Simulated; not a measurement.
# AlAs wire along [110], 2 atoms a period, H-terminated: bands by functional and under strain, part 2 of 3

Wanted: the relaxed geometry and the bands of the AlAs wire along [110], 2 atoms a period, H-terminated.

DFT PBE, plane waves, PAW; relaxation of a wire's period (the session's first sound run).

So far. Step 2 (The relaxed wire): The cell's length comes to 4.211 Å with spin left out.

## Step 3: The wire at its relaxed period

This step: DFT PBE, plane waves, PAW; channels and complex bands of a perfect wire.

At the relaxed period the Bloch states of the perfect wire are found at each energy: those that move forward count the open channels, and those that decay describe how a disturbance dies away inside the wire itself. An energy step of 0.035 eV is under the 0.039 eV that the program asks for its thermal average at 300 K.

Input file input.yaml:

```yaml
crystal:
  lattice:
    - [10.034, 0.0, 0.0]
    - [0.0, 9.364, 0.0]
    - [0.0, 0.0, 4.2107762007]
  atoms:
    - { symbol: H, position: [0.348032423, 0.34956544, 0.0] }
    - { symbol: Al, position: [0.422465884, 0.499989282, 0.0] }
    - { symbol: As, position: [0.561290215, 0.499989282, 0.5] }
    - { symbol: H, position: [0.660639932, 0.378137938, 0.5] }
    - { symbol: H, position: [0.660639932, 0.621840626, 0.5] }
    - { symbol: H, position: [0.348032423, 0.650413123, 0.0] }
kpoints:
  mp_grid: { grid: [1, 1, 19] }
  band_path: { path: ["Γ", Z], npoints: 50 }
scf:
  occupations: { method: fermi_dirac, width: 0.05 }
hamiltonian:
  xc: pbe
output:
  transmission:
    e_range: [-2, 2]
    de: 0.035
    kmesh: [1, 1]
    reduced_basis: true
    leads: [[0, 0]]
  dos: { e_range: [-5, 4] }
  write_potential: true
  write_density: true
  volumetric_format: npy
  elf: true
```

Run with:

```sh
$ dft run input.yaml --threads 4 --pin off --max-ram 16384MiB --backend cpu --events-out ev --progress --plain --runs-dir out
```

Numbers of over 12 decimals in the logs are rounded to 6 here.

The program printed:

```text
[...]
Crystal: 6 atoms, lattice volume = 395.638 Å³
Basis set: ecut = 420 eV, 7669 PW (Γ)
Bands: 17, of which v1, the nominal top of the filled ones, is band 11 counted from 1 (10 counted from 0)
Symmetry: 4 space group operations
[...]
k-points: 10 of 19
[...]
SCF iter   1: F=—  HF=-5456.665248 eV  |F-HF|=—  |Δ(HF+E_count)|=         —  Δρ=1.79e-3  dr2=3.49e-2  ethr=1.77e-3  ⟨swp⟩=6.9  Hψ=1126  notcnv=0
[...]
SCF iter   6: F=-5456.663256 eV  HF=-5456.663256 eV  |F-HF|=8.96e-8  |Δ(HF+E_count)|=   8.57e-7  Δρ=2.86e-6  dr2=2.61e-8  ethr=4.55e-10  ⟨swp⟩=10.3  Hψ=761  notcnv=0
SCF 1 converged in 6 iterations: F = -5456.663256 eV  dr2 = 2.61e-8
[...]
NSCF: frozen V_eff on 51 k-points
transmission: 6 of 36 steps passed
transmission: 12 of 36 steps passed
[...]
transmission: 36 of 36 steps passed
WARN: The output density's exchange-correlation potential varies sharply where the density is thin. Do not read a vacuum level from v_tot or v_xc, or from such a field of the output density. On a cell that repeats whose density bears no net charge and no dipole along the vacuum's axis use v_es (v_loc + v_h of the components); under efield.dipole_correction with no amplitude use v_es + v_field, which holds any externa [...]
Second SCF, for the conductance: iteration 1, dr2 2.903e-8 eV
Second SCF, for the conductance: iteration 2, dr2 8.196e-9 eV
transmission: 6 of 36 steps passed
transmission: 12 of 36 steps passed
[...]
transmission: 36 of 36 steps passed
SCF converged after 6 iterations
Free energy (F): -5456.663256 eV
[...]
Internal energy: -5456.663256 eV  (E = F + TS)
E sigma→0 (E₀):  -5456.663256 eV
Fermi energy:    -2.858011 eV
[...]
--- Band table (eV; the first three rows and the last of 10) ---
  k-point 0: bands = [... 7 lower, -8.4514, -5.9222, -5.6575, -4.8583, -0.8789, 0.1997, 0.4098, 0.8816, ... 2 higher]
  k-point 1: bands = [... 7 lower, -8.4462, -5.9618, -5.6543, -4.9144, -0.7371, 0.2000, 0.4135, 0.8939, ... 2 higher]
  k-point 2: bands = [... 7 lower, -8.4309, -6.0853, -5.6452, -5.0422, -0.3544, 0.1979, 0.4227, 0.9353, ... 2 higher]
  k-point 9: bands = [... 7 lower, -8.2463, -7.3763, -5.5446, -5.5240, -0.0752, 0.3103, 1.1482, 1.4631, ... 2 higher]
--- Transmission ---
  basis      : 815 plane waves across, 6 finite elements along
  points     : 1, standing for a mesh of 1 x 1
  filling    : by a second SCF (2 iterations) under fermi_dirac of width 0.025852 eV on a mesh of 1 x 1 x 40, whose Fermi level is -2.862608 eV
  energies   : 115 from -2.000000 to 1.990000 eV about the Fermi level, 0.035000 eV apart; the leads are filled to 0.000000 eV, and channels, transmission and decay are at -0.005000 eV
  crystal 0  : H4Al1As1, at the sites [0, 0], period 4.2108 Å: whole cells are its period
    offset         : up to 0.0000 Å between an atom of the period and one for which it stands
    filled         : 3.1 meV over the level at which it is neutral
    channels       : 0.000000e0 a spin
    conductance    : none, the energies end too early or step too widely for 300 K: set another output.transmission.e_range or a lower de, or, where they end at an eighth of basis.ecutwfc, a higher one
    slowest decay  : 0.2262 /Å at (0.0000, 0.0000)
```

Wall time 74 s (4 threads of Intel Xeon Platinum 8488C (Sapphire Rapids), shared host); peak memory 0.94 GiB; 4.1 min of CPU time.

This step gave:

| Property | Result |
| --- | --- |
| channels at the energy nearest the Fermi level, one spin | 0 |
| slowest decay in the lead at the energy nearest the Fermi level | 0.2262 Å⁻¹ |
| band gap | 3.979 eV |

Table of open channels of the lead, one spin by energy, zero at the Fermi level:

```
energy (eV)  open channels of the lead, one spin
      -2.00                                    1
      -1.90                                    0
      -1.79                                    0
      -1.69                                    0
      -1.58                                    0
      -1.48                                    0
      -1.37                                    0
      -1.23                                    0
      -1.12                                    0
      -1.02                                    0
      -0.92                                    0
      -0.81                                    0
      -0.70                                    0
      -0.60                                    0
      -0.49                                    0
      -0.39                                    0
      -0.28                                    0
      -0.18                                    0
      -0.07                                    0
      -0.01                                    0
       0.07                                    0
       0.17                                    0
       0.28                                    0
       0.38                                    0
       0.48                                    0
       0.59                                    0
       0.69                                    0
       0.80                                    0
       0.91                                    0
       1.01                                    0
       1.11                                    0
       1.22                                    0
       1.36                                    0
       1.47                                    0
       1.57                                    0
       1.68                                    0
       1.78                                    0
       1.89                                    0
       1.99                                    1
```

The slowest values at each energy, most degenerate partners merged, listed up to 1.5 1/Å. Im kz of the slowest decaying states against energy, zero at the Fermi level:

```
energy (eV)  decay 1 (Å⁻¹)  decay 2 (Å⁻¹)  decay 3 (Å⁻¹)  decay 4 (Å⁻¹)
     -2.000          0.581          0.685           1.21           1.29
     -1.790          0.130          0.601          0.704           1.19
     -1.615          0.164          0.611          0.714           1.17
     -1.405          0.189          0.619          0.723           1.15
     -1.195          0.206          0.622          0.728           1.12
     -0.985          0.217          0.623          0.730           1.10
     -0.810          0.223          0.621          0.729           1.07
     -0.600          0.227          0.617          0.727           1.05
     -0.390          0.229          0.611          0.723           1.02
     -0.215          0.229          0.604          0.719          0.997
     -0.005          0.226          0.594          0.712          0.968
      0.205          0.222          0.583          0.704          0.939
      0.415          0.215          0.570          0.694          0.908
      0.590          0.208          0.558          0.685          0.881
      0.800          0.197          0.541          0.673          0.848
      1.010          0.183          0.523          0.660          0.813
      1.185          0.169          0.506          0.647          0.783
      1.395          0.149          0.484          0.631          0.745
      1.605          0.122          0.458          0.613          0.705
      1.815         0.0830          0.429          0.586          0.600
```

Electronic bands along the path, in eV, zero at the Fermi level:

```
  point  band 8  band 9  band 10  band 11  band 12  band 13  band 14  band 15
      Γ   -5.59   -3.06    -2.80    -2.00     1.98     3.06     3.27     3.74
halfway   -5.49   -3.89    -2.74    -2.48     2.89     3.29     3.90     4.36
      Z   -5.39   -4.52    -2.69    -2.67     2.78     3.17     3.99     4.32
```

Valence density in the ca plane at fractional y = 0.500, with atoms of Al and As within 0.2 Å of it. It is the smooth field of the valence electrons, not physical close to the nuclei.

Values in e/Å³, 24 rows by 14 columns, each cell a mean:
```
 0  0  0  0  0  0  0  0  0  0  0  0  0  0
 0  0  0  0  0  0  0  0  0  0  0  0  0  0
 0  0  0  0  0  0  0  0  0  0  0  0  0  0
 0  0  0  0  0  0  0  0  0  0  0  0  0  0
 0  0  0  0  0  0  0  0  0  0  0  0  0  0
 0  0  0  0  0  0  0  0  0  0  0  0  0  0
 0  0  0  0  0  0  0  0  0  0  0  0  0  0
 0  0  0  0  0  0  0  0  0  0  0  0  0  0
 0  0  0  0  0  1  1  2  1  0  0  0  0  0
 0  0  0  0  1  3 10 14  7  1  0  0  0  0
 0  0  0  0  1  5 17 24 12  2  1  0  0  0
 0  0  0  0  1  2  5  7  4  1  1  0  0  0
 0  0  0  0  0  1  1  1  1  0  0  0  0  0
 0  0  0  0  0  0  0  0  0  0  0  0  0  0
 0  0  0  0  0  0  0  0  0  0  0  0  0  0
 0  0  0  0  0  0  0  0  0  0  0  0  0  0
 0  0  0  0  0  0  0  0  0  0  0  0  0  0
 0  0  0  0  0  0  0  0  0  0  0  0  0  0
 0  0  0  0  0  0  0  0  0  0  0  0  0  0
 0  0  0  0  0  0  0  0  0  0  0  0  0  0
 0  0  0  0  0  0  0  0  0  0  0  0  0  0
 0  0  0  0  0  0  0  0  0  0  0  0  0  0
 0  0  0  0  0  0  0  0  0  0  0  0  0  0
 0  0  0  0  0  0  0  0  0  0  0  0  0  0
```
Columns run along c (4.2 Å), rows up along a (10.0 Å). Atoms in or near the plane, at fractional coordinates: Al at (0.00, 0.42), As at (0.50, 0.56).

Electrostatic potential energy in the ca plane at fractional y = 0.500, with atoms of Al and As within 0.2 Å of it. With pseudopotentials it is smooth inside the atoms' cores, unlike the true potential.

Ten even steps from '_' (-20 eV) to '@' (2 eV), each cell a mean:
```
@@@@@@@@@@@@@@@@@@@@@@@@@@@@
@@@@@@@@@@@@@@@@@@@@@@@@@@@@
@@@@@@@@@@@@@@@@@@@@@@@@@@@@
@@@@@@@@@@@@@@@@@@@@@@@@@@@@
@@@@@@@@@@@@@@@@@@@@@@@@@@@@
@@@@@@@@@@@@@@@@@@@@@@@@@@@@
@@@@@@@@@@@@%%%%%%@@@@@@@@@@
@@@@@@@@%%##******##%%@@@@@@
@@@@@@%%++..______--**%%@@@@
@@%%%%**..::##%%++__--##%%@@
######**..==@@@@%%..--######
::--++**--..==++--..==**==::
..__..==**==::::--++**--__..
++--__--**##########**..__==
--..__==##%%%%@@%%%%**::__::
..::==**%%%%@@@@@@%%##**--..
####%%%%@@@@@@@@@@@@@@%%####
@@@@@@@@@@@@@@@@@@@@@@@@@@@@
@@@@@@@@@@@@@@@@@@@@@@@@@@@@
@@@@@@@@@@@@@@@@@@@@@@@@@@@@
@@@@@@@@@@@@@@@@@@@@@@@@@@@@
@@@@@@@@@@@@@@@@@@@@@@@@@@@@
@@@@@@@@@@@@@@@@@@@@@@@@@@@@
@@@@@@@@@@@@@@@@@@@@@@@@@@@@
```
Columns run along c (4.2 Å; values clipped at the 3rd and 97th percentile), rows up along a (10.0 Å). Atoms in or near the plane, at fractional coordinates: Al at (0.00, 0.42), As at (0.50, 0.56).

ELF in the ca plane at fractional y = 0.500, with atoms of Al and As within 0.2 Å of it. It is the smooth field of the valence electrons, not physical close to the nuclei.

Ten even steps from '0' (0.00) to '9' (0.93), each cell a mean:
```
00000000000000
00000000000000
00000000000000
00000000000000
00000000000000
00000011100000
00001222221000
00123444432210
01345544555431
24776522367763
36898522368985
36999754689985
02899887899961
20267777776511
10122222222100
22211000001222
33210000001133
22100000000112
10000000000000
00000000000000
00000000000000
00000000000000
00000000000000
00000000000000
```
Columns run along c (4.2 Å), rows up along a (10.0 Å). Atoms in or near the plane, at fractional coordinates: Al at (0.00, 0.42), As at (0.50, 0.56).

By hand: a barrier of this wire, of length L, would pass T ∝ exp(−2κL) at this energy; with κ = 0.226 Å⁻¹ one decade takes ln 10 / (2κ) = 5.09 Å.

At the computed energy nearest the Fermi level there are 0 channels a spin; the gap is 3.98 eV.

## Step 4: Another level of theory, level LDA, functional LDA

This step: DFT LDA, plane waves, PAW; bands of a perfect wire at the PBE geometry.

The atoms stay at the PBE geometry and the functional changes. At fixed atoms LDA and the gradient-corrected functionals usually give like bands; this run checks that. Against the first PBE run of this kind, the mesh along the wire has 15 points against 19.

input.yaml, the sections that differ from step 3:

```yaml
kpoints:
  mp_grid: { grid: [1, 1, 15] }
  band_path: { path: ["Γ", Z], npoints: 50 }
hamiltonian:
  xc: lda
# crystal, scf: as in step 3
# output: removed
```

The program printed:

```text
[...]
Crystal: 6 atoms, lattice volume = 395.638 Å³
Basis set: ecut = 420 eV, 7669 PW (Γ)
Bands: 17, of which v1, the nominal top of the filled ones, is band 11 counted from 1 (10 counted from 0)
Symmetry: 4 space group operations
[...]
k-points: 8 of 15
[...]
SCF iter   1: F=—  HF=-5347.947383 eV  |F-HF|=—  |Δ(HF+E_count)|=         —  Δρ=4.36e-3  dr2=9.29e-2  ethr=1.77e-3  ⟨swp⟩=7.0  Hψ=904  notcnv=0
[...]
SCF iter   6: F=-5347.926713 eV  HF=-5347.926713 eV  |F-HF|=5.84e-9  |Δ(HF+E_count)|=   4.69e-7  Δρ=4.74e-6  dr2=9.79e-8  ethr=4.55e-10  ⟨swp⟩=10.0  Hψ=646  notcnv=0
SCF 1 converged in 6 iterations: F = -5347.926713 eV  dr2 = 9.79e-8
[...]
SCF converged after 6 iterations
Free energy (F): -5347.926713 eV
[...]
Internal energy: -5347.926713 eV  (E = F + TS)
E sigma→0 (E₀):  -5347.926713 eV
Fermi energy:    -3.038474 eV
[...]
--- Band table (eV; the first three rows and the last of 8) ---
  k-point 0: bands = [... 7 lower, -8.4981, -5.9856, -5.6927, -4.9787, -1.1137, 0.1122, 0.3034, 0.7539, ... 2 higher]
  k-point 1: bands = [... 7 lower, -8.4891, -6.0545, -5.6876, -5.0623, -0.8882, 0.1081, 0.3079, 0.7666, ... 2 higher]
  k-point 2: bands = [... 7 lower, -8.4635, -6.2676, -5.6730, -5.2223, -0.3199, 0.0874, 0.3166, 0.8255, ... 2 higher]
  k-point 7: bands = [... 7 lower, -8.2780, -7.4565, -5.6167, -5.5787, -0.3135, 0.1478, 0.9622, 1.2375, ... 2 higher]
```

The job ended after 4.2 s (4 threads; peak memory 0.62 GiB).

This step gave:

| Item | Value |
| --- | --- |
| band gap | 3.865 eV |

The electronic bands at the labelled points (eV, zero at the Fermi level):

```
  point  band 8  band 9  band 10  band 11  band 12  band 13  band 14  band 15
      Γ   -5.46   -2.95    -2.65    -1.94     1.92     3.15     3.34     3.79
halfway   -5.35   -3.81    -2.60    -2.39     2.89     3.34     3.87     4.40
      Z   -5.24   -4.43    -2.58    -2.54     2.73     3.18     3.98     4.27
```

The gap is 3.86 eV, against 3.98 eV under PBE at the relaxed period.

## Step 5: Levels at the same atoms, level PBEsol, functional PBEsol

This step: DFT PBEsol, plane waves, PAW; bands of a perfect wire at the PBE geometry.

The atoms stay at the PBE geometry and the functional changes. At fixed atoms LDA and the gradient-corrected functionals usually give like bands; this run checks that. Against the first PBE run of this kind, the mesh along the wire has 15 points against 19.

input.yaml, as its differences from that of step 4:

```diff
@@ -18,2 +18,2 @@
 hamiltonian:
-  xc: lda
+  xc: pbesol
```

The program printed:

```text
[...]
Crystal: 6 atoms, lattice volume = 395.638 Å³
Basis set: ecut = 420 eV, 7669 PW (Γ)
Bands: 17, of which v1, the nominal top of the filled ones, is band 11 counted from 1 (10 counted from 0)
Symmetry: 4 space group operations
[...]
k-points: 8 of 15
[...]
--- Band table (eV; the first three rows and the last of 8) ---
  k-point 0: bands = [... 7 lower, -8.4059, -5.8687, -5.5910, -4.8549, -0.9147, 0.2534, 0.4337, 0.9251, ... 2 higher]
  k-point 1: bands = [... 7 lower, -8.3972, -5.9367, -5.5860, -4.9389, -0.6887, 0.2514, 0.4388, 0.9421, ... 2 higher]
  k-point 2: bands = [... 7 lower, -8.3725, -6.1475, -5.5719, -5.1009, -0.1136, 0.2382, 0.4495, 1.0087, ... 2 higher]
  k-point 7: bands = [... 7 lower, -8.1944, -7.3487, -5.4989, -5.4804, -0.0823, 0.3122, 1.1813, 1.4461, ... 2 higher]
[key lines of the parts left out:]
SCF converged after 6 iterations
Free energy (F): -5399.335853 eV
Fermi energy:    -2.877156 eV
```

Wall time 3.1 s (4 threads); peak memory 0.63 GiB.

This step gave:

```
band gap : 3.940 eV
```

The gap is 3.94 eV, against 3.98 eV under PBE at the relaxed period.

## Step 6: With spin-orbit coupling

This step: DFT PBE, plane waves, fully relativistic PAW; bands of a perfect wire with spin-orbit coupling.

Spin-orbit coupling mixes the spins and splits bands that cross or touch without it, so it can open or close channels. Fully relativistic datasets take the place of the scalar ones. Against the first PBE run of this kind, the mesh along the wire has 12 points against 19.

input.yaml, as its differences from that of step 5:

```diff
@@ -13,3 +13,3 @@
 kpoints:
-  mp_grid: { grid: [1, 1, 15] }
+  mp_grid: { grid: [1, 1, 12] }
   band_path: { path: ["Γ", Z], npoints: 50 }
@@ -18,2 +18,6 @@
 hamiltonian:
-  xc: pbesol
+  xc: pbe
+  pseudopotentials: { kind: paw_fr }
+magnetization:
+  noncollinear: true
+  spin_orbit: true
```

The program printed:

```text
[...]
non-collinear run that drives no moment, with spin-orbit: no starting moment large enough to seed its density (crystal.atoms[].spin), no starting occupations that ask for one, no magnetisation constraint and no magnetic field, so the semilocal B_xc is pinned to zero
Crystal: 6 atoms, lattice volume = 395.638 Å³
Basis set: ecut = 420 eV, 7669 PW (Γ)
[...]
k-point 0: bands = [... 18 lower, -5.6576, -5.6576, -4.8565, -4.8565, -0.8785, -0.8785, 0.1970, 0.1970, ... 8 higher]
  k-point 1: bands = [... 18 lower, -5.6500, -5.6498, -4.9946, -4.9724, -0.5438, -0.5313, 0.1889, 0.2047, ... 8 higher]
  k-point 2: bands = [... 18 lower, -5.6289, -5.6286, -5.2111, -5.1691, 0.0970, 0.1067, 0.3130, 0.3690, ... 8 higher]
  k-point 6: bands = [... 18 lower, -5.5446, -5.5446, -5.5255, -5.5255, -0.0737, -0.0737, 0.3071, 0.3071, ... 8 higher]
[key lines of the parts left out:]
SCF converged after 8 iterations
Magnetization: |M| = 0.0000 μB,  M = (+0.0000, +0.0000, +0.0000) μB
Free energy (F): -5456.790732 eV
Fermi energy:    -2.863760 eV
```

Run time: 19 s. Hardware: 4 threads; peak memory 1.4 GiB; 72 s of CPU time.

Numbers from this step:

| Item | Value |
| --- | --- |
| band gap | 3.978 eV |

The electronic bands at the labelled points (eV, zero at the Fermi level):

```
  point  band 19  band 20  band 21  band 22  band 23  band 24  band 25  band 26
      Γ    -2.79    -2.79    -1.99    -1.99     1.99     1.99     3.06     3.06
halfway    -2.74    -2.74    -2.49    -2.45     2.89     2.90     3.29     3.29
      Z    -2.68    -2.68    -2.66    -2.66     2.79     2.79     3.17     3.17
```

The gap is 3.98 eV, against 3.98 eV under PBE at the relaxed period, with no moment.

(Continued in part 3 of 3.)

[Logs are printed without paths, hosts, clocks, repeated set-up lines and the standing remarks that a program may print on its own settings, such as how far it seeks lower states.]

[Hosts, paths, dates, database ids (printed as entryN), source tags and the programs' standing remarks are cut or masked in the printed files.]
